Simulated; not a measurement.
Entries from a set of simulations; values are calculated unless marked as measured.

### I(V) of V(100) / 4.5 Å / 1 layer W(100) / 4.5 Å / V(100)

The cell holds 33 atoms: 32 V and 1 W. Its edges and angles: a = 3.026 Å, b = 3.026 Å, c = 68.390 Å, α = 90.0°, β = 90.0°, γ = 90.0°. It derives from V and W. Regions: left lead, 16 atoms (16 V); right lead, 16 atoms (16 V); film, 1 atom (1 W). Vacuum lies along c.

| Quantity | Value |
| --- | --- |
| method | plane-wave DFT, PBE, PAW files; density and current solved under bias between two reservoirs (Landauer), atoms on ideal sites; PAW set soft_1 |
| program | unnamed code |
| settings of one run | cutoff 420 eV, 6×6×1 k-mesh, Fermi-Dirac occupations, smearing width 0.1 eV, lead face V(100), film W(100), film layers 1, gap left 4.5 Å, gap right 4.5 Å, PAW set soft 1 |
| cost | 2 runs, 49 min in all on 4 threads of Arm Neoverse V1, shared host (the runs of this entry) |
| notes | This run has no spin polarisation, although V can carry a moment. The program’s warnings: xc potential rough in thin density. On every other k-point the current without the probe differs by up to 25 % (at 0.5 V), so the mesh isn’t converged. Spin-orbit coupling is left out, which matters for W. |
| conductance at 0 V, with the probe | 1.5e14 S/m² |
| current density at 0.5 V, with the probe | 6.42e13 A/m² |
| voltage drop at 0.5 V, with the probe | 0.471 V |

With the voltage probe the junction passes 6.4e13 A/m² at 0.5 V and has a conductance of 1.5e14 S/m² at 0 V. With 0.18 G0 per surface cell the junction lies between tunnelling and contact.

[Hosts, paths, dates, database ids (printed as entryN), source tags and the programs' standing remarks are cut or masked in the printed files.]
